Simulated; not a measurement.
# Re(0001) with 2 layers of random Re-Mo, 2x2: scattering by chemical disorder, part 2 of 2

How strongly does chemical disorder scatter in Re(0001) with 2 layers of random Re-Mo, 2x2?

unnamed code; plane-wave DFT, PBE, PAW files; ballistic transport by layer matching (Landauer), zero bias; PAW set soft_1.

So far. Step 3 (With 6 alloy layers): Over the solved energies the transmission per spin lies between 3.82 and 4.01, out of 5.24 channels of the lead on average (up to 5.38).

### 4. With 10 alloy layers

In 10 layers a share of 0.25 of the sites is given to Mo at random. A fresh draw is used; the growth of the resistance with length is what counts.

System of this step: Re(0001) with 10 layers of random Re-Mo, 2x2. The cell holds 80 atoms: 70 Re and 10 Mo. Cell: a = 5.522 Å, b = 5.522 Å, c = 44.582 Å, α = 90.0°, β = 90.0°, γ = 120.0°. It derives from Re. Regions: lead, 40 atoms (40 Re); scattering region, 40 atoms (30 Re and 10 Mo). The structure is stacked along c, and the current runs across the ab planes.

Contents of input.yaml:

```yaml
crystal:
  lattice:
    - [5.5216, 0.0, 0.0]
    - [-2.7608, 4.7818458695, 0.0]
    - [0.0, 0.0, 44.582]
  atoms:
    - { symbol: Re, position: [0.1666666667, 0.3333333333, 0.025] }
    - { symbol: Re, position: [0.1666666667, 0.8333333333, 0.025] }
    - { symbol: Re, position: [0.6666666667, 0.3333333333, 0.025] }
    - { symbol: Re, position: [0.6666666667, 0.8333333333, 0.025] }
    - { symbol: Re, position: [0.3333333333, 0.1666666667, 0.075] }
    - { symbol: Re, position: [0.3333333333, 0.6666666667, 0.075] }
    - { symbol: Re, position: [0.8333333333, 0.1666666667, 0.075] }
    - { symbol: Re, position: [0.8333333333, 0.6666666667, 0.075] }
    - { symbol: Re, position: [0.1666666667, 0.3333333333, 0.125] }
    - { symbol: Re, position: [0.1666666667, 0.8333333333, 0.125] }
    - { symbol: Re, position: [0.6666666667, 0.3333333333, 0.125] }
    - { symbol: Re, position: [0.6666666667, 0.8333333333, 0.125] }
    - { symbol: Re, position: [0.3333333333, 0.1666666667, 0.175] }
    - { symbol: Re, position: [0.3333333333, 0.6666666667, 0.175] }
    - { symbol: Re, position: [0.8333333333, 0.1666666667, 0.175] }
    - { symbol: Re, position: [0.8333333333, 0.6666666667, 0.175] }
    - { symbol: Re, position: [0.1666666667, 0.3333333333, 0.225] }
    - { symbol: Re, position: [0.1666666667, 0.8333333333, 0.225] }
    - { symbol: Re, position: [0.6666666667, 0.3333333333, 0.225] }
    - { symbol: Re, position: [0.6666666667, 0.8333333333, 0.225] }
    - { symbol: Re, position: [0.3333333333, 0.1666666667, 0.275] }
    - { symbol: Re, position: [0.3333333333, 0.6666666667, 0.275] }
    - { symbol: Re, position: [0.8333333333, 0.1666666667, 0.275] }
    - { symbol: Re, position: [0.8333333333, 0.6666666667, 0.275] }
    - { symbol: Re, position: [0.1666666667, 0.3333333333, 0.325] }
    - { symbol: Re, position: [0.1666666667, 0.8333333333, 0.325] }
    - { symbol: Mo, position: [0.6666666667, 0.3333333333, 0.325] }
    - { symbol: Re, position: [0.6666666667, 0.8333333333, 0.325] }
    - { symbol: Mo, position: [0.3333333333, 0.1666666667, 0.375] }
    - { symbol: Re, position: [0.3333333333, 0.6666666667, 0.375] }
    - { symbol: Re, position: [0.8333333333, 0.1666666667, 0.375] }
    - { symbol: Re, position: [0.8333333333, 0.6666666667, 0.375] }
    - { symbol: Re, position: [0.1666666667, 0.3333333333, 0.425] }
    - { symbol: Mo, position: [0.1666666667, 0.8333333333, 0.425] }
    - { symbol: Re, position: [0.6666666667, 0.3333333333, 0.425] }
    - { symbol: Re, position: [0.6666666667, 0.8333333333, 0.425] }
    - { symbol: Re, position: [0.3333333333, 0.1666666667, 0.475] }
    - { symbol: Re, position: [0.3333333333, 0.6666666667, 0.475] }
    - { symbol: Mo, position: [0.8333333333, 0.1666666667, 0.475] }
    - { symbol: Mo, position: [0.8333333333, 0.6666666667, 0.475] }
    - { symbol: Re, position: [0.1666666667, 0.3333333333, 0.525] }
    - { symbol: Re, position: [0.1666666667, 0.8333333333, 0.525] }
    - { symbol: Mo, position: [0.6666666667, 0.3333333333, 0.525] }
    - { symbol: Re, position: [0.6666666667, 0.8333333333, 0.525] }
    - { symbol: Re, position: [0.3333333333, 0.1666666667, 0.575] }
    - { symbol: Re, position: [0.3333333333, 0.6666666667, 0.575] }
    - { symbol: Re, position: [0.8333333333, 0.1666666667, 0.575] }
    - { symbol: Re, position: [0.8333333333, 0.6666666667, 0.575] }
    - { symbol: Re, position: [0.1666666667, 0.3333333333, 0.625] }
    - { symbol: Re, position: [0.1666666667, 0.8333333333, 0.625] }
    - { symbol: Mo, position: [0.6666666667, 0.3333333333, 0.625] }
    - { symbol: Re, position: [0.6666666667, 0.8333333333, 0.625] }
    - { symbol: Mo, position: [0.3333333333, 0.1666666667, 0.675] }
    - { symbol: Re, position: [0.3333333333, 0.6666666667, 0.675] }
    - { symbol: Mo, position: [0.8333333333, 0.1666666667, 0.675] }
    - { symbol: Re, position: [0.8333333333, 0.6666666667, 0.675] }
    - { symbol: Re, position: [0.1666666667, 0.3333333333, 0.725] }
    - { symbol: Re, position: [0.1666666667, 0.8333333333, 0.725] }
    - { symbol: Re, position: [0.6666666667, 0.3333333333, 0.725] }
    - { symbol: Mo, position: [0.6666666667, 0.8333333333, 0.725] }
    - { symbol: Re, position: [0.3333333333, 0.1666666667, 0.775] }
    - { symbol: Re, position: [0.3333333333, 0.6666666667, 0.775] }
    - { symbol: Re, position: [0.8333333333, 0.1666666667, 0.775] }
    - { symbol: Re, position: [0.8333333333, 0.6666666667, 0.775] }
    - { symbol: Re, position: [0.1666666667, 0.3333333333, 0.825] }
    - { symbol: Re, position: [0.1666666667, 0.8333333333, 0.825] }
    - { symbol: Re, position: [0.6666666667, 0.3333333333, 0.825] }
    - { symbol: Re, position: [0.6666666667, 0.8333333333, 0.825] }
    - { symbol: Re, position: [0.3333333333, 0.1666666667, 0.875] }
    - { symbol: Re, position: [0.3333333333, 0.6666666667, 0.875] }
    - { symbol: Re, position: [0.8333333333, 0.1666666667, 0.875] }
    - { symbol: Re, position: [0.8333333333, 0.6666666667, 0.875] }
    - { symbol: Re, position: [0.1666666667, 0.3333333333, 0.925] }
    - { symbol: Re, position: [0.1666666667, 0.8333333333, 0.925] }
    - { symbol: Re, position: [0.6666666667, 0.3333333333, 0.925] }
    - { symbol: Re, position: [0.6666666667, 0.8333333333, 0.925] }
    - { symbol: Re, position: [0.3333333333, 0.1666666667, 0.975] }
    - { symbol: Re, position: [0.3333333333, 0.6666666667, 0.975] }
    - { symbol: Re, position: [0.8333333333, 0.1666666667, 0.975] }
    - { symbol: Re, position: [0.8333333333, 0.6666666667, 0.975] }
kpoints:
  mp_grid: { grid: [5, 5, 1] }
hamiltonian:
  xc: pbe
  pseudopotentials: { kind: paw, paw: { folder: soft_1 } }
scf:
  occupations: { method: fermi_dirac, width: 0.1 }
output:
  transmission:
    leads: [[0, 8]]
    kmesh: [10, 10]
    e_range: [-0.05, 0.05]
    de: 0.05
  write_potential: true
  write_density: true
  volumetric_format: npy
```

The run is started by

```
$ dft run input.yaml --threads 4 --pin off --max-ram 15360MiB --backend cpu --events-out ev --progress --plain --runs-dir out
```

Numbers of over 12 decimals in the logs are rounded to 6 here.

Output:

```text
[...]
Crystal: 80 atoms, lattice volume = 1177.118 Å³
Basis set: ecut = 420 eV, 23015 PW (Γ)
Bands: 714, of which v1, the nominal top of the filled ones, is band 595 counted from 1 (594 counted from 0)
Symmetry: 1 space group operations
[...]
k-points: 13 of 25 (time reversal used)
[...]
SCF iter   1: F=—  HF=-810451.264329 eV  |F-HF|=—  |Δ(HF+E_count)|=         —  Δρ=1.01e-1  dr2=7.56e2  ethr=3.10e-3  ⟨swp⟩=5.0  Hψ=27645  notcnv=0
[...]
SCF iter  10: F=-810406.875608 eV  HF=-810406.875608 eV  |F-HF|=4.66e-9  |Δ(HF+E_count)|=   6.93e-8  Δρ=4.90e-7  dr2=5.61e-9  ethr=8.40e-12  ⟨swp⟩=10.0  Hψ=24375  notcnv=0
SCF 1 converged in 10 iterations: F = -810406.875608 eV  dr2 = 5.61e-9
[...]
transmission: 417 of 4160 steps passed
transmission: 832 of 4160 steps passed
[...]
transmission: 4160 of 4160 steps passed
SCF converged after 10 iterations
Free energy (F): -810406.875608 eV
[...]
Internal energy: -810404.457886 eV  (E = F + TS)
E sigma→0 (E₀):  -810405.666747 eV
Entropy (-TS):   -2.417723 eV (-30.222 meV/atom)
Fermi energy:    23.789605 eV
[...]
--- Band table (eV; the first three rows and the last of 13) ---
  k-point 0: bands = [... 591 lower, 24.3207, 24.3297, 24.3619, 24.5308, 24.5450, 24.5639, 24.5754, 24.5866, ... 115 higher]
  k-point 1: bands = [... 591 lower, 23.9347, 23.9427, 23.9624, 23.9812, 23.9990, 24.0670, 24.0818, 24.0992, ... 115 higher]
  k-point 2: bands = [... 591 lower, 23.5149, 23.5230, 23.5406, 23.5592, 23.5745, 23.5828, 23.6143, 23.6256, ... 115 higher]
  k-point 12: bands = [... 591 lower, 23.5625, 23.6109, 23.6435, 23.6528, 23.6625, 23.6676, 23.6932, 23.7311, ... 115 higher]
--- Transmission ---
  basis      : 235 plane waves across, 80 finite elements along
  points     : 52, standing for a mesh of 10 x 10
[...]
channels       : 5.380000e0 a spin
[...]
junction   : crystal 0 to crystal 0, 1.53 to 41.65 Å
    transmission   : 3.903549e0 a spin
[...]
```

Run time: 15 min. Hardware: 4 threads of Intel Xeon Platinum 8375C at 2.90GHz (Ice Lake), shared host; peak memory 8.6 GiB.

This step gave:

| Item | Value |
| --- | --- |
| free energy | -810406.8756 eV |
| energy at zero smearing | -810405.6667 eV |
| Fermi energy | 23.79 eV |
| transmission per spin nearest the Fermi level | 3.904 |
| step of the lead's potential | 3.5 meV |

Per spin. The transmission, zone mean by energy, zero at the Fermi level:

| energy (eV) | transmission, zone mean |
| --- | --- |
| -0.0500 | 3.78 |
| 0.0000 | 3.90 |
| 0.0500 | 3.74 |

Over the solved energies the transmission per spin lies between 3.74 and 3.90, out of 5.25 channels of the lead on average (up to 5.38).

### 5. The fit

This step: plane-wave DFT, PBE, PAW files; ballistic transport by layer matching (Landauer), zero bias; residual resistivity from the slope of the area resistance, atoms on the host's lattice; PAW set soft_1.

Numbers from this step:

| Quantity | Value |
| --- | --- |
| resistivity | 7.927 µΩ cm |
| intercept | 0.08118 fΩ m² |
| scatter about the fit | 0.01868 fΩ m² |

Resistance, by row:

| run | length (Å) | T | channels N | RA (fΩ m²) |
| --- | --- | --- | --- | --- |
| n2 | 4.458 | 4.532 | 5.253 | 0.1033 |
| n6 | 13.37 | 3.944 | 5.24 | 0.2136 |
| n10 | 22.29 | 3.811 | 5.247 | 0.2447 |

The area resistance by length of the alloy:

| length of the alloy (Å) | area resistance (fΩ m²) |
| --- | --- |
| 4.46 | 0.103 |
| 13.37 | 0.214 |
| 22.29 | 0.245 |

The area resistance goes from 0.10 to 0.24 fΩ m² between 4.5 and 22.3 Å, a slope of 7.9 µΩ cm.

By hand from the end points: (0.2447 − 0.1033) fΩ m² / (22.29 − 4.46) Å = 7.9 µΩ cm, since 1 fΩ m² per Å is 1000 µΩ cm.

### 6. Outcome

```yaml
resistivity_from_the_slope: 7.93 µΩ cm
area_resistance_over_4p46_a: 0.103 fΩ m²
area_resistance_over_13p4_a: 0.214 fΩ m²
area_resistance_over_22p3_a: 0.245 fΩ m²
```

**Reading.** The slope gives 7.9 µΩ cm. The points scatter by 0.019 fΩ m² about the line, with one random draw a length in a 2x2 cell, so the slope is a rough value. Read with a model of isotropic scattering on a spherical Fermi surface and the lead's 1.5×10¹⁵ S/m², this slope means a mean free path near 69 Å; over these lengths the model's slope is 1.13 times its bulk resistivity, which would be 7.0 µΩ cm. The draw over the shortest length came out nearly ordered, with 8 symmetry operations, so that point is a poor sample of a random alloy. The atoms sit on the host's lattice, so scattering by size misfit is left out. Spin-orbit coupling is left out, which matters for Re.

[Logs are printed without paths, hosts, clocks, repeated set-up lines and the standing remarks that a program may print on its own settings, such as how far it seeks lower states.]

[Hosts, paths, dates, database ids (printed as entryN), source tags and the programs' standing remarks are cut or masked in the printed files.]
